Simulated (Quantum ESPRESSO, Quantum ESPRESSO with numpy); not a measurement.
Entries from a set of simulations; values are calculated unless marked as measured.

```cif
data_gaas
_symmetry_space_group_name_H-M 'F-43m'
_symmetry_Int_Tables_number 216
_cell_length_a 5.6560
_cell_length_b 5.6560
_cell_length_c 5.6560
_cell_angle_alpha 90.000
_cell_angle_beta 90.000
_cell_angle_gamma 90.000
_cell_volume 180.93
loop_
_atom_site_label
_atom_site_type_symbol
_atom_site_symmetry_multiplicity
_atom_site_Wyckoff_symbol
_atom_site_fract_x
_atom_site_fract_y
_atom_site_fract_z
_atom_site_occupancy
As1 As 4 a 0.00000 0.00000 0.00000 1
Ga1 Ga 4 d 0.25000 0.25000 0.75000 1
_calc_subject 'Band extrema and thermoelectric coefficients of GaAs'
_calc_method 'DFT PBEsol, scalar-relativistic, plane waves, GBRV ultrasoft pseudopotentials'
_calc_program 'Quantum ESPRESSO 7.5 and Quantum ESPRESSO with numpy post-processing'
_calc_settings_of_one_run 'cutoff 45 Ry, 10×10×10 k-mesh, fixed occupations, SCF threshold 1.00e-11 Ry'
_calc_cost '8 runs, 2.2 min in all on 4 MPI ranks of Arm Neoverse V1, shared host (the runs of this entry)'
_calc_notes 'The valence top is 3-fold degenerate, so holes have several branches whose masses depend on direction. Spin–orbit coupling, left out here, would split a branch off, which lowers the hole density of states and the p-type Seebeck coefficient. Semilocal functionals usually give gaps that are too small, and light masses that are too light along with them. Spin–orbit coupling is left out, which can shift and split bands of the heavier elements.'
_calc_gap '0.442 eV, direct'
_calc_valence_band_maximum 'Γ'
_calc_conduction_band_minimum 'Γ'
_calc_electron_masses_m '0.0262, 0.0262, 0.0262'
_calc_hole_masses_along_100_from_the_top_branch_down_m '0.34, 0.34, 0.026'
_calc_hole_masses_along_111_from_the_top_branch_down_m '0.8, 0.8, 0.024'
_calc_seebeck_coefficient_at_300_k_p_type_1e19_cm_minus3_x_y_z '342, 342, 342 µV/K'
```

[Launcher and loader lines and one remark on files are left out of these logs.]

[Logs are printed without paths, hosts, clocks, repeated set-up lines and the standing remarks that a program may print on its own settings, such as how far it seeks lower states.]

[Hosts, paths, dates, database ids (printed as entryN), source tags and the programs' standing remarks are cut or masked in the printed files.]
